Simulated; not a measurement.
Consider TiO2 (1T sheet).

The cell holds 3 atoms: 1 Ti and 2 O. Its edges and angles: a = 2.958 Å, b = 2.958 Å, c = 28.557 Å, α = 90.0°, β = 90.0°, γ = 120.0°. Vacuum lies along c.

```xyz
3
Lattice="0.0000 2.0914 2.0914 2.0914 -2.0914 0.0000 16.4876 16.4876 -16.4876" Properties=species:S:1:pos:R:3
Ti    5.3055    5.3055   -5.3055
O     7.2544    5.1630   -5.1630
O     5.4480    5.4480   -3.3566
```

The structure was relaxed with PBEsol. The structure was generated from a model, not taken from a measurement. The runs that relaxed it are not among those shown. The program's search for lower electronic states was switched off, so nothing shows that the state found is the lowest. PAW set soft_2, made with PBE.

A constrained-RPA run (non-magnetic PBEsol; Ti t2g, bands c1 to c3, 6×6×1 mesh, medium accuracy) builds 3 functions on bands 1.8 eV wide, with 0.0 electrons in the window. The bare on-site interaction is 15.7 eV and the bare J 0.55 eV.

Estimate U, U′ and J.

On the Ti t2g shell, U = 4.45 eV (28 % of the bare value), U′ = 3.60 eV, J = 0.41 eV.

The parent state is non-magnetic and the interaction static (zero frequency); U depends on the window and the orbitals, so it belongs to this model alone.

Measured cost: 45 s on 4 threads of Arm Neoverse V1, shared host (SCF and constrained RPA, PBEsol, TiO2, 3 atoms, k-mesh 12×12×1, cutoff 420 eV, screening k-mesh 6×6×1).

[Paths, hosts, dates, memory and timing lines, banners, echoed tables and standing remarks are left out of the program output.]

[Logs are printed without paths, hosts, clocks, repeated set-up lines and the standing remarks that a program may print on its own settings, such as how far it seeks lower states.]

[Runs of the session that timed out or met a known fault of the program may be left out.]

[Hosts, paths, dates, database ids (printed as entryN), source tags and the programs' standing remarks are cut or masked in the printed files.]
